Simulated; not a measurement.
# Ta2CF2 monolayer: phonon inputs changed

Which inputs matter for the phonons of Ta2CF2 monolayer, and which break the run?

Program: an electronic-structure code. Level of theory: DFT PBE, scalar-relativistic, plane waves, PAW; PAW set soft_1. Results are calculated unless marked as measured.

Report form: the programs' logs are mostly left out.

## (1) Starting point

The cell holds 5 atoms: 1 C, 2 Ta and 2 F. Its edges and angles: a = 3.206 Å, b = 3.206 Å, c = 33.200 Å, α = 90.0°, β = 90.0°, γ = 120.0°. Vacuum lies along c.

## (2) Linear response at the zone centre

The cell comes from relaxations at this level that are not shown. The zone centre comes first: it holds the modes that light can see, as far as symmetry allows. No field response is asked, since the mesh shows no gap.

input.yaml reads:

```yaml
crystal:
  lattice:
    - [3.2057835833, 0.0, 0.0]
    - [-1.6028917917, 2.7762900222, 0.0]
    - [0.0, 0.0, 33.2]
  atoms:
    - { symbol: C, position: [0.0, 0.0, 0.3012048193] }
    - { symbol: Ta, position: [0.3333333333, 0.6666666667, 0.3339935188] }
    - { symbol: Ta, position: [0.6666666667, 0.3333333333, 0.2684161197] }
    - { symbol: F, position: [0.6666666667, 0.3333333333, 0.3761822113] }
    - { symbol: F, position: [0.3333333333, 0.6666666667, 0.2262274272] }
  periodic: [true, true, false]
kpoints:
  mp_grid: { grid: [12, 12, 1] }
hamiltonian:
  xc: pbe
  pseudopotentials: { kind: paw, paw: { folder: soft_1 } }
scf:
  occupations: { method: methfessel_paxton, width: 0.2 }
output:
  eigenvalues: true
phonons:
  method: dfpt
```

Run with:

```console
> dft run input.yaml --threads 4 --pin off --max-ram 16384MiB --backend cpu --events-out ev --progress --plain --runs-dir out
```

Elapsed: 2.4 min, on 4 threads of Arm Neoverse V1, shared host; peak memory 1.5 GiB.

Numbers from this step:

```yaml
gap_on_the_k_mesh: 0 eV
sum_rule_residual_before_enforcement: 4.41e-5 eV/Å²
point_group: -3m
area_per_atom: 1.78 Å²
highest_optical_mode_at_the_zone_centre_no_lo_to_term: 762.3 cm⁻¹
lowest_optical_zone_centre_mode: 145.4 cm⁻¹
```

Patterns of degenerate modes are one choice out of their space. Modes at Γ, with each element's share of the kinetic energy:

| mode | frequency (cm⁻¹) | symmetry | C % | Ta % | F % |
| --- | --- | --- | --- | --- | --- |
| 1 | 0.0 | acoustic | 3 | 88 | 9 |
| 2 | 0.0 | acoustic | 3 | 88 | 9 |
| 3 | 0.0 | acoustic | 3 | 88 | 9 |
| 4 | 145.4 | Eg | 0 | 93 | 7 |
| 5 | 145.4 | Eg | 0 | 93 | 7 |
| 6 | 171.8 | Eu | 0 | 9 | 91 |
| 7 | 171.8 | Eu | 0 | 9 | 91 |
| 8 | 189.6 | Eg | 0 | 7 | 93 |
| 9 | 189.6 | Eg | 0 | 7 | 93 |
| 10 | 205.4 | A1g | 0 | 80 | 20 |
| 11 | 382.4 | A2u | 0 | 10 | 90 |
| 12 | 410.7 | A1g | 0 | 20 | 80 |
| 13 | 564.0 | A2u | 97 | 2 | 1 |
| 14 | 762.3 | Eu | 97 | 3 | 0 |
| 15 | 762.3 | Eu | 97 | 3 | 0 |

Displacements in mode 4 (145.4 cm⁻¹), the largest set to 1:
```
C1   0.00  0.00  0.00
Ta2 -0.88 -1.00  0.00
Ta3  0.88  1.00  0.00
F4  -0.73 -0.83  0.00
F5   0.73  0.83  0.00
```

Displacements in mode 15 (762.3 cm⁻¹), the largest set to 1:
```
C1   0.00  1.00  0.00
Ta2  0.00 -0.03  0.00
Ta3  0.00 -0.03  0.00
F4   0.00 -0.02  0.00
F5   0.00 -0.02  0.00
```

Before it was imposed, the acoustic sum rule was missed by 4.4e-5 eV/Å². Small misses are needed for a sound result but don't prove that mesh and cutoff are converged. The lowest optical mode is real, 145 cm⁻¹.

## (3) Phonons on a q mesh

Stability and thermal properties need the whole zone. Linear response on a 6×6×1 q mesh gives force constants as far as a supercell of that size would.

Edit input.yaml of step 2 so:

```diff
@@ -23 +23,10 @@
   method: dfpt
+  qmesh: [6, 6, 1]
+  temperatures: { t_max: 1000, t_step: 50 }
+  qpath:
+    path:
+      - [0.0, 0.0, 0.0]
+      - [0.5, 0.0, 0.0]
+      - [0.33333333, 0.33333333, 0.0]
+      - [0.0, 0.0, 0.0]
+    npoints: 10
```

Run time: 34 min. Hardware: 4 threads; peak memory 2.9 GiB.

This step gave:

| Quantity | Value |
| --- | --- |
| sum-rule residual before enforcement | 5.39e-5 eV/Å² |
| lowest frequency on the path | -63.11 cm⁻¹ |
| highest frequency on the path or at a solved wavevector | 762.6 cm⁻¹ |
| lowest mode on the q mesh (acoustic modes at Γ apart) | -63.11 cm⁻¹ |

Frequencies (cm⁻¹) solved at each irreducible wavevector; negative means imaginary. Frequencies by wavevector, by row:

```csv
q in reciprocal lattice units,star,mode 1,mode 2,mode 3,mode 4,mode 13,mode 14,mode 15
0 0 0,1,0,0,0,145.4,564,762.3,762.3
0 0.1667 0,6,29.6,46.3,75.2,136.7,571.4,760.4,760.4
0 0.3333 0,6,17.6,59.5,101.7,120.3,590.9,741.4,758.2
0 -0.5 0,3,-63.1,72.2,129.6,136.7,601.7,740.2,753.4
0.1667 0.1667 0,6,36,69,96.2,117,584.9,746.9,762.1
0.1667 0.3333 0,12,-48.1,77.3,122.8,133,599,741.9,757.2
0.3333 0.3333 0,2,49.3,96.9,96.9,148.5,605.4,756.8,756.8
```

Symmetry leaves 7 wavevectors to solve. The lowest mode among them, the acoustic zeros apart, lies at q = (0, -0.5, 0) and is imaginary, 63.1i cm⁻¹, so the energy falls along it.

## (4) Test: Anderson mixing at beta 1.5

The change under test: Anderson mixing at beta 1.5. Strong mixing can keep the SCF from settling. Against the base run the input also has no q mesh and a cap on SCF iterations.

This step: DFT PBE, scalar-relativistic, plane waves, PAW.

input.yaml, the sections that differ from step 3:

```yaml
scf:
  occupations: { method: methfessel_paxton, width: 0.2 }
  max_iter: 70
  mixing: { algorithm: anderson, beta: 1.5, ndim: 1, preconditioner: none }
phonons:
  method: dfpt
# crystal, kpoints, hamiltonian, output: as in step 3
```

It took 0.03 s on 4 threads; peak memory 0.033 GiB.

The program refused the input before any cycle.

The program's message: “Error: invalid value for `scf.mixing.beta`: must be finite and in (0, 1]; got 1.5”

The fault put into the input: mixing far too strong.

## (5) Test: symmetry off

The change under test: symmetry off. The result should not change, only the cost. Against the base run the input also has no q mesh.

This step: DFT PBE, scalar-relativistic, plane waves, PAW; PAW set soft_1.

Edit input.yaml of step 4 so:

```diff
@@ -11,2 +11,3 @@
     - { symbol: F, position: [0.3333333333, 0.6666666667, 0.2262274272] }
+  symmetry: { detect: false }
   periodic: [true, true, false]
@@ -19,4 +20,2 @@
   occupations: { method: methfessel_paxton, width: 0.2 }
-  max_iter: 70
-  mixing: { algorithm: anderson, beta: 1.5, ndim: 1, preconditioner: none }
 output:
```

Elapsed: 5.9 min, on 4 threads; peak memory 2.1 GiB; 23 min of CPU time.

This step gave:

```
sum-rule residual before enforcement : 4.42e-5 eV/Å²
```

Patterns of degenerate modes are one choice out of their space. The modes at Γ (shares of kinetic energy by element, %):

(Unchanged from step 2.)

With symmetry off the modes at Γ move by less than 0.1 cm⁻¹.

## (6) Test: cold smearing 0.2 eV

The change under test: cold smearing 0.2 eV. Smearing changes how the states near the Fermi level or the gap screen a displacement. Against the base run the input also has a 2×2×1 q mesh.

Edit input.yaml of step 5 so:

```diff
@@ -11,3 +11,2 @@
     - { symbol: F, position: [0.3333333333, 0.6666666667, 0.2262274272] }
-  symmetry: { detect: false }
   periodic: [true, true, false]
@@ -19,3 +18,3 @@
 scf:
-  occupations: { method: methfessel_paxton, width: 0.2 }
+  occupations: { method: cold, width: 0.2 }
 output:
@@ -24 +23,10 @@
   method: dfpt
+  qmesh: [2, 2, 1]
+  temperatures: { t_max: 1000, t_step: 50 }
+  qpath:
+    path:
+      - [0.0, 0.0, 0.0]
+      - [0.5, 0.0, 0.0]
+      - [0.33333333, 0.33333333, 0.0]
+      - [0.0, 0.0, 0.0]
+    npoints: 10
```

Run time: 4 min. Hardware: 4 threads; peak memory 1.5 GiB.

The run was cut off at the time limit after its SCF cycle had converged; no result of it is taken.

The program's message: “Warning: r”

## (7) Summary of results

| Quantity | Value |
| --- | --- |
| highest optical mode at the zone centre (no LO-TO term), base | 762 cm⁻¹ |
| lowest optical zone-centre mode, base | 145 cm⁻¹ |
| highest optical mode at the zone centre (no LO-TO term), symmetry off | 762 cm⁻¹ |
| lowest optical zone-centre mode, symmetry off | 145 cm⁻¹ |

In words: With Anderson mixing at beta 1.5 the run was refused at the start: mixing far too strong. With symmetry off the modes at Γ move by less than 0.1 cm⁻¹. With cold smearing 0.2 eV the run was stopped at its time limit after 240 s, which says nothing on the setting. The base run itself has imaginary modes: it ran to its end, but the structure is not a minimum. With no gap, or one that is small against the smearing, the frequencies hang on the k mesh and the smearing, most of all near Kohn anomalies. In a sheet or slab the interpolated bending branch near Γ is rough, since the rotational sum rule isn't imposed. Spin-orbit coupling is left out, which can matter for the heavy elements here. A phonon run warned that its eigensolver left some bands unconverged in a pass. The starting cell was built on a prototype and not taken from a measurement. These are harmonic frequencies at zero temperature: anharmonic shifts, linewidths and thermal expansion are left out.

[Logs are printed without paths, hosts, clocks, repeated set-up lines and the standing remarks that a program may print on its own settings, such as how far it seeks lower states.]

[Hosts, paths, dates, database ids (printed as entryN), source tags and the programs' standing remarks are cut or masked in the printed files.]
